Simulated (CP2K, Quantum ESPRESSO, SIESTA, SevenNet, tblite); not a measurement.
# Counterpoise by hand: WSe2 on Ru(0001) (79 atoms), CP2K double zeta, PBE+D3(BJ)

The cell holds 79 atoms (52 Ru, 9 W and 18 Se). Recipe: 1 layer(s) of WSe2 at its own lattice constant on a slab of Ru(0001) strained in the plane by up to 1.7 % to a common cell of 86 Å^2; gaps of 2.35 Å as starting values, 15 Å of vacuum, lowest layers held; not relaxed, displaced by a Gaussian of 0.01 Å. Lattice constants are starting values near those of PBE.

Calculated with CP2K 2026.2: PBE+D3(BJ); DZVP-MOLOPT-SR, GTH-PBE potentials, 600 Ry; k-points Γ. All runs use one cell and frozen positions; the face is 85.91 Å².

| run | free energy (eV) |
| --- | --- |
| whole cell | -155371.335 |
| lower part alone | -134006.638 |
| upper part alone | -21356.033 |
| lower part, with the upper part's basis functions | -134006.876 |
| upper part, with the lower part's basis functions | -21356.169 |

Task: Find the interaction energy per area with and without counterpoise, and the basis set superposition error of each part.

**Working.**

Uncorrected: -155371.335 − (-134006.638) − (-21356.033) = -8.664 eV, or -100.8 meV/Å².

The added functions change the lower part by -134006.876 − (-134006.638) = -0.238 eV and the upper part by -21356.169 − (-21356.033) = -0.136 eV, both downwards, as a larger basis should.

Counterpoise: -155371.335 − (-134006.876) − (-21356.169) = -8.290 eV, or -96.5 meV/Å².

A plane-wave run of the same three cells (Quantum ESPRESSO, PBE+D3(BJ); plane waves, SSSP efficiency, 45/360 Ry; k-points Γ), whose basis doesn't follow the atoms, gives -9.053 eV, or -105.4 meV/Å². The uncorrected value lies 4.5 meV/Å² from it and the corrected one 8.9, on the same side.

Limits: the two programs also differ in potentials, and the geometry isn't a DFT minimum.

Measured cost of this study's runs, whether or not they are used above (PBE+D3(BJ), k-mesh 1×1×1), on shared hosts:

| program | run | formula | atoms | basis | hardware | runs | wall time |
| --- | --- | --- | --- | --- | --- | --- | --- |
| Quantum ESPRESSO's pw.x | SCF | Ru52W9Se18 | 79 | – | 4 MPI ranks of Arm Neoverse V2 | 1 | 19 min |
| Quantum ESPRESSO's pw.x | SCF | Ru | 52 | – | 4 MPI ranks of Arm Neoverse V2 | 1 | 7.9 min |
| Quantum ESPRESSO's pw.x | SCF | WSe2 | 27 | – | 4 MPI ranks of Arm Neoverse V2 | 1 | 4 min |

[Hosts, paths, dates, database ids (printed as entryN), source tags and the programs' standing remarks are cut or masked in the printed files.]

[This study's Quantum ESPRESSO runs used version 7.5.]
